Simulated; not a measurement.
## TeWS monolayer, Janus under uniaxial strain along a, the zigzag direction, with the width clamped

Aim: how do the optical modes of TeWS monolayer, Janus shift and split under this strain?

Program: an electronic-structure code. Level of theory: DFT PBEsol, scalar-relativistic, plane waves, PAW; PAW set soft_1. Results are calculated unless marked as measured.

Report form: the programs' logs are mostly left out.

**1. The starting structure**

The cell holds 3 atoms: 1 W, 1 S and 1 Te. Cell: a = 3.300 Å, b = 3.300 Å, c = 30.400 Å, α = 90.0°, β = 90.0°, γ = 120.0°. Vacuum lies along c. The height across the vacuum is the one that the program set for its solve, not the one typed.

**2. A rough relaxation first**

A rough relaxation comes first, because large forces or stress need no tight tolerances yet. The program lengthens the typed cell of 20.0 Å along the normal to 30.4 Å, as its cut-off of the electrostatics needs, and moves no atom.

Input file input.yaml:

```yaml
crystal:
  lattice:
    - [3.3, 0.0, 0.0]
    - [-1.65, 2.85788, 0.0]
    - [0.0, 0.0, 20.0]
  atoms:
    - { symbol: W, position: [0.333333, 0.666667, 0.5] }
    - { symbol: S, position: [0.666667, 0.333333, 0.58] }
    - { symbol: Te, position: [0.666667, 0.333333, 0.415] }
  periodic: [true, true, false]
kpoints:
  mp_grid: { grid: [9, 9, 1] }
hamiltonian:
  xc: pbesol
  pseudopotentials: { kind: paw, paw: { folder: soft_1 }, xc_functional: pbe }
scf:
  occupations: { method: gaussian, width: 0.1 }
output:
  forces: true
  stress: true
  eigenvalues: true
relax:
  adjacent_minimum: "off"
  f_tol: 0.05
  max_steps: 80
  cell: { stress_2d_tol: 0.02 }
```

On the command line:

```bash
$ dft run input.yaml --threads 4 --pin off --max-ram 16384MiB --backend cpu --events-out ev --progress --plain --runs-dir out
```

Run time: 15 s. Hardware: 4 threads of Arm Neoverse V2, shared host; peak memory 0.59 GiB.

Step by step:

```
step  energy less that of the first step (eV)  largest force component (eV/Å)  volume (Å³)
   1                                   0.0000                          5.1320       286.70
   2                                  -0.2610                          2.3241       289.81
   3                                  -0.4329                          0.6495       291.22
   4                                  -0.4470                          0.2225       289.15
   5                                  -0.4487                          0.0195       289.45
  6*                                  -0.4489                          0.0195       289.45
```

Relaxation steps marked * repeat the geometry before them on a plane-wave basis chosen anew for their cell, so energy and pressure can jump there.

Forces are held to the 6 operations that the run works with; a distortion that breaks them can't arise in this run.

```
cell as run  before  after  change
      a (Å)   3.300  3.316  +0.5 %
      b (Å)   3.300  3.316  +0.5 %
```

The atoms that moved most (Å, along periodic axes as changes of fractional coordinates times the final cell, across vacuum about the mean position):

```
atom     dx     dy      dz  length
  W1  0.000  0.000   0.110   0.110
 Te3  0.000  0.000  -0.097   0.097
  S2  0.000  0.000  -0.012   0.012
```

The relaxed structure:

```xyz
3
Lattice="3.3158 0.0000 0.0000 -1.6579 2.8715 0.0000 0.0000 0.0000 30.4000" Properties=species:S:1:pos:R:3
W     0.0000    1.9144   10.1095
S     1.6579    0.9572   11.5879
Te    1.6579    0.9572    8.2026
```

This step gave:

```yaml
gap_on_the_k_mesh: 1.400 eV
area_per_atom: 3.174 Å²
```

The relaxation ends with a largest force component of 0.020 eV/Å.

**3. Relaxation**

Harmonic phonons are second derivatives at a point where the forces vanish, and they are wanted at zero stress, so atoms and cell are relaxed first.

input.yaml, the sections that differ from step 2:

```yaml
crystal:
  lattice:
    - [3.3157619919, 0.0, 0.0]
    - [-1.657880996, 2.8715341179, 0.0]
    - [0.0, 0.0, 30.4]
  atoms:
    - { symbol: W, position: [0.3333333333, 0.6666666667, 0.3325503201] }
    - { symbol: S, position: [0.6666666667, 0.3333333333, 0.3811803186] }
    - { symbol: Te, position: [0.6666666667, 0.3333333333, 0.2698219929] }
  periodic: [true, true, false]
scf:
  occupations: { method: gaussian, width: 0.02 }
relax:
  adjacent_minimum: "off"
  f_tol: 0.005
  max_steps: 80
  cell: { stress_2d_tol: 0.02 }
# kpoints, hamiltonian, output: as in step 2
```

Run time: 11 s. Hardware: 4 threads; peak memory 0.59 GiB.

Little changed from the start: no atom moved by 0.005 Å and no cell edge by 0.1 %.

This step gave:

| Property | Result |
| --- | --- |
| gap on the k-mesh | 1.391 eV |
| area per atom | 3.175 Å² |

**4. Tight relaxation**

Phonons need small forces and stress, so the relaxation is finished with tight tolerances on 9×9×1 k points.

Input file input.yaml:

```yaml
crystal:
  lattice:
    - [3.3164456352, 0.0, 0.0]
    - [-1.6582228176, 2.8721261703, 0.0]
    - [0.0, 0.0, 30.4]
  atoms:
    - { symbol: W, position: [0.3333333333, 0.6666666667, 0.3325429555] }
    - { symbol: S, position: [0.6666666667, 0.3333333333, 0.38114203] }
    - { symbol: Te, position: [0.6666666667, 0.3333333333, 0.2698676461] }
  periodic: [true, true, false]
kpoints:
  mp_grid: { grid: [9, 9, 1] }
hamiltonian:
  xc: pbesol
  pseudopotentials: { kind: paw, paw: { folder: soft_1 }, xc_functional: pbe }
scf:
  occupations: { method: fixed }
output:
  forces: true
  stress: true
  eigenvalues: true
  write_density: true
  write_potential: true
  elf: true
  volumetric_format: npy
relax:
  adjacent_minimum: "off"
  f_tol: 0.001
  max_steps: 60
  cell: { stress_2d_tol: 0.002 }
```

The job ended after 8.8 s (4 threads; peak memory 0.6 GiB).

Little changed from the start: no atom moved by 0.005 Å and no cell edge by 0.1 %.

Numbers from this step:

```
gap on the k-mesh : 1.390 eV
```

ELF in the ac plane at fractional y = 0.333, with atoms of S and Te within 0.2 Å of it. It is the smooth field of the valence electrons, not physical close to the nuclei.

Ten even steps from '0' (0.00) to '9' (0.84), each cell a mean:
```
00000000000000000
00000000000000000
00000000000000000
00000000000000000
00000000000000000
00000000000000000
00000000000000000
00000000000000000
00000000000000000
00000000000000000
00000000000000000
00000000000000000
00000000000000000
20000124678888764
74112589986556999
43222345666556665
43222344443334454
65324665421111345
52101367888888887
00000001223333211
00000000000000000
00000000000000000
00000000000000000
00000000000000000
```
Columns run along a (3.3 Å), rows up along c (30.4 Å). Atoms in or near the plane, at fractional coordinates: S at (0.67, 0.38), Te at (0.67, 0.27).

Electrostatic potential energy in the ac plane at fractional y = 0.333, with atoms of S and Te within 0.2 Å of it. With pseudopotentials it is smooth inside the atoms' cores, unlike the true potential.

Ten even steps from '_' (-34 eV) to '@' (1 eV), each cell a mean:
```
@@@@@@@@@@@@@@@@@@@@@@@@@@@@@@@@@@
@@@@@@@@@@@@@@@@@@@@@@@@@@@@@@@@@@
@@@@@@@@@@@@@@@@@@@@@@@@@@@@@@@@@@
@@@@@@@@@@@@@@@@@@@@@@@@@@@@@@@@@@
@@@@@@@@@@@@@@@@@@@@@@@@@@@@@@@@@@
@@@@@@@@@@@@@@@@@@@@@@@@@@@@@@@@@@
@@@@@@@@@@@@@@@@@@@@@@@@@@@@@@@@@@
@@@@@@@@@@@@@@@@@@@@@@@@@@@@@@@@@@
@@@@@@@@@@@@@@@@@@@@@@@@@@@@@@@@@@
@@@@@@@@@@@@@@@@@@@@@@@@@@@@@@@@@@
@@@@@@@@@@@@@@@@@@@@@@@@@@@@@@@@@@
@@@@@@@@@@@@@@@@@@@@@@@@@@@@@@@@@@
@@@@@@@@@@@@@@@@@@@@@@@@@@@@@@@@@@
@@@@@@@@@@@@@@@@@@@@@@@@@@@@@@@@@@
%%@@@@@@@@%%%%**::....__....::--##
****++++++**####**++========++**##
##**********##****++++++++++++**##
**##%%%%%%##++..__::**##**++____::
%%@@@@@@@@@@%%%%####********##%%%%
@@@@@@@@@@@@@@@@@@@@@@@@@@@@@@@@@@
@@@@@@@@@@@@@@@@@@@@@@@@@@@@@@@@@@
@@@@@@@@@@@@@@@@@@@@@@@@@@@@@@@@@@
@@@@@@@@@@@@@@@@@@@@@@@@@@@@@@@@@@
@@@@@@@@@@@@@@@@@@@@@@@@@@@@@@@@@@
```
Columns run along a (3.3 Å; values clipped at the 3rd and 97th percentile), rows up along c (30.4 Å). Atoms in or near the plane, at fractional coordinates: S at (0.67, 0.38), Te at (0.67, 0.27).

Valence density in the ac plane at fractional y = 0.333, with atoms of S and Te within 0.2 Å of it. It is the smooth field of the valence electrons, not physical close to the nuclei.

Ten steps, logarithmic in the rise over the least value, from '0' (0 e/Å³) to '9' (11 e/Å³), each cell a mean:
```
00000000000000000
00000000000000000
00000000000000000
00000000000000000
00000000000000000
00000000000000000
00000000000000000
00000000000000000
00000000000000000
00000000000000000
00000000000000000
00000000000000000
00000000000000000
00000000011111100
21111223444444443
33333333344444433
33333333334444333
32222234689999754
10000011223332221
00000000000000000
00000000000000000
00000000000000000
00000000000000000
00000000000000000
```
Columns run along a (3.3 Å), rows up along c (30.4 Å). Atoms in or near the plane, at fractional coordinates: S at (0.67, 0.38), Te at (0.67, 0.27).

The largest force component left is 0.55 meV/Å, within the tolerances set.

**5. Modes at rest**

Phonons follow from the second derivative of the energy, found here by linear response.

The modes at rest are the reference of the series.

input.yaml, the sections that differ from step 4:

```yaml
crystal:
  lattice:
    - [3.3164321266, 0.0, 0.0]
    - [-1.6582160633, 2.8721144715, 0.0]
    - [0.0, 0.0, 30.4]
  atoms:
    - { symbol: W, position: [0.3333333333, 0.6666666667, 0.3325443826] }
    - { symbol: S, position: [0.6666666667, 0.3333333333, 0.381140503] }
    - { symbol: Te, position: [0.6666666667, 0.3333333333, 0.2698677459] }
  periodic: [true, true, false]
output:
  eigenvalues: true
phonons:
  method: dfpt
# kpoints, hamiltonian, scf: as in step 4
# relax: removed
```

The job ended after 32 s (4 threads; peak memory 1 GiB).

This step gave:

| Quantity | Value |
| --- | --- |
| sum-rule residual before enforcement | 7.68e-5 eV/Å² |
| point group | 3m |
| highest optical mode at the zone centre (no LO-TO term) | 396.1 cm⁻¹ |
| lowest optical zone-centre mode | 153.2 cm⁻¹ |

Without the LO-TO term. Patterns of degenerate modes are one choice out of their space. Modes at Γ, with each element's share of the kinetic energy:

```
mode  frequency (cm⁻¹)  symmetry  W %  S %  Te %
   1               0.0  acoustic   54    9    37
   2               0.0  acoustic   54    9    37
   3               0.0  acoustic   54    9    37
   4             153.2         E   27   11    62
   5             153.2         E   27   11    62
   6             218.0        A1   31    6    63
   7             319.2         E   20   80     1
   8             319.2         E   20   80     1
   9             396.1        A1   16   84     0
```

Displacements in mode 4 (153.2 cm⁻¹), the largest set to 1:
```
W1  -0.12 -0.55  0.00
S2  -0.19 -0.84  0.00
Te3  0.22  1.00  0.00
```

Displacements in mode 9 (396.1 cm⁻¹), the largest set to 1:
```
W1   0.00  0.00 -0.18
S2   0.00  0.00  1.00
Te3  0.00  0.00  0.01
```

Before it was imposed, the acoustic sum rule was missed by 7.7e-5 eV/Å². Small misses are needed for a sound result but don't prove that mesh and cutoff are converged. The lowest optical mode is real, 153 cm⁻¹.

**6. A member of the series: uniaxial strain of +5 % along a, the zigzag direction, with the width clamped**

The cell takes a uniaxial strain of +5 % along a, the zigzag direction, with the width clamped. The cell is held, and the atoms relax in it.

input.yaml, the sections that differ from step 5:

```yaml
crystal:
  lattice:
    - [3.482253733, 0.0, 0.0]
    - [-1.7411268665, 2.8721144715, 0.0]
    - [0.0, 0.0, 30.4]
  atoms:
    - { symbol: W, position: [0.3313662257, 0.6627324514, 0.3325141059] }
    - { symbol: S, position: [0.6678046332, 0.3356092664, 0.38027855] }
    - { symbol: Te, position: [0.6674958077, 0.3349916155, 0.2707599754] }
  periodic: [true, true, false]
scf:
  occupations: { method: gaussian, width: 0.02 }
output:
  forces: true
  stress: true
  eigenvalues: true
relax:
  adjacent_minimum: "off"
  f_tol: 0.001
  max_steps: 60
# kpoints, hamiltonian: as in step 5
# phonons: removed
```

Elapsed: 20 s, on 4 threads; peak memory 0.66 GiB.

Step by step:

```
step  energy less that of the first step (eV)  largest force component (eV/Å)
   1                                   0.0000                          0.1058
   2                                   0.0029                          0.3057
   3                                  -0.0008                          0.0128
   4                                  -0.0008                          0.0040
   5                                  -0.0008                          0.0000
```

Relaxation step 2 was tried and not accepted.

The run keeps the 2 symmetry operations that it works with, so distortions that break them were not tested.

The relaxed structure:

```xyz
3
Lattice="3.4823 0.0000 0.0000 -1.7411 2.8721 0.0000 0.0000 0.0000 30.4000" Properties=species:S:1:pos:R:3
W     0.0000    1.9006   10.1083
S     1.7411    0.9654   11.5539
Te    1.7411    0.9635    8.2378
```

Numbers from this step:

```
gap on the k-mesh : 0.8615 eV
area per atom     : 3.334 Å²
```

The largest force component left is 0.038 meV/Å.

**7. Modes of this member: uniaxial strain of +5 % along a, the zigzag direction, with the width clamped**

The zone-centre modes follow for uniaxial strain of +5 % along a, the zigzag direction, with the width clamped.

input.yaml, the sections that differ from step 6:

```yaml
crystal:
  lattice:
    - [3.482253733, 0.0, 0.0]
    - [-1.7411268665, 2.8721144715, 0.0]
    - [0.0, 0.0, 30.4]
  atoms:
    - { symbol: W, position: [0.3308680189, 0.6617360379, 0.3325095543] }
    - { symbol: S, position: [0.6680696293, 0.3361392587, 0.3800633114] }
    - { symbol: Te, position: [0.6677290184, 0.3354580367, 0.2709797656] }
  periodic: [true, true, false]
scf:
  occupations: { method: fixed }
output:
  eigenvalues: true
phonons:
  method: dfpt
# kpoints, hamiltonian: as in step 6
# relax: removed
```

Elapsed: 42 s, on 4 threads; peak memory 1.1 GiB.

This step gave:

```yaml
sum_rule_residual_before_enforcement: 4.32e-5 eV/Å²
point_group: m
highest_optical_mode_at_the_zone_centre_no_lo_to_term: 384.6 cm⁻¹
lowest_optical_zone_centre_mode: 151.0 cm⁻¹
```

Without the LO-TO term. Patterns of degenerate modes are one choice out of their space. The modes at Γ (shares of kinetic energy by element, %):

```
mode  frequency (cm⁻¹)  symmetry  W %  S %  Te %
   1               0.0  acoustic   54    9    37
   2               0.0  acoustic   54    9    37
   3               0.0  acoustic   54    9    37
   4             151.0       A''   27   11    62
   5             153.4        A'   27   11    62
   6             217.3        A'   31    6    63
   7             303.1       A''   20   80     1
   8             312.4        A'   20   79     1
   9             384.6        A'   15   85     0
```

The lowest optical mode is real, 151 cm⁻¹, and the highest lies at 384.6 cm⁻¹.

For the highest optical mode at the zone centre (no LO-TO term), step 5 gave 396 cm⁻¹; this run, with strain 5 %, gives 385 cm⁻¹ (-3 %).

**8. Relaxation of a member: uniaxial strain of -3 % along a, the zigzag direction, with the width clamped**

The cell takes a uniaxial strain of -3 % along a, the zigzag direction, with the width clamped. The cell is held, and the atoms relax in it.

input.yaml, the sections that differ from step 7:

```yaml
crystal:
  lattice:
    - [3.2169391627, 0.0, 0.0]
    - [-1.6084695814, 2.8721144715, 0.0]
    - [0.0, 0.0, 30.4]
  atoms:
    - { symbol: W, position: [0.3343065115, 0.668613023, 0.3325655645] }
    - { symbol: S, position: [0.6660557171, 0.3321114342, 0.3815722137] }
    - { symbol: Te, position: [0.6663044381, 0.3326088761, 0.2694148533] }
  periodic: [true, true, false]
scf:
  occupations: { method: gaussian, width: 0.02 }
output:
  forces: true
  stress: true
  eigenvalues: true
relax:
  adjacent_minimum: "off"
  f_tol: 0.001
  max_steps: 60
# kpoints, hamiltonian: as in step 7
# phonons: removed
```

Elapsed: 20 s, on 4 threads; peak memory 0.63 GiB; 75 s of CPU time.

Relaxation path:

```
step  energy less that of the first step (eV)  largest force component (eV/Å)
   1                                   0.0000                          0.1164
   2                                   0.0027                          0.2990
   3                                  -0.0009                          0.0165
   4                                  -0.0010                          0.0003
   5                                  -0.0010                          0.0003
```

Relaxation step 2 was tried and not accepted.

Forces are held to the 2 operations that the run works with; a distortion that breaks them can't arise in this run.

The relaxed structure:

```xyz
3
Lattice="3.2169 0.0000 0.0000 -1.6085 2.8721 0.0000 0.0000 0.0000 30.4000" Properties=species:S:1:pos:R:3
W     0.0000    1.9231   10.1104
S     1.6085    0.9520   11.6063
Te    1.6085    0.9543    8.1833
```

This step gave:

- gap on the k-mesh: 1.491 eV
- area per atom: 3.08 Å²

The largest force component left is 0.30 meV/Å.

(Part 1 of 2 ends here.)

[Logs are printed without paths, hosts, clocks, repeated set-up lines and the standing remarks that a program may print on its own settings, such as how far it seeks lower states.]

[Hosts, paths, dates, database ids (printed as entryN), source tags and the programs' standing remarks are cut or masked in the printed files.]
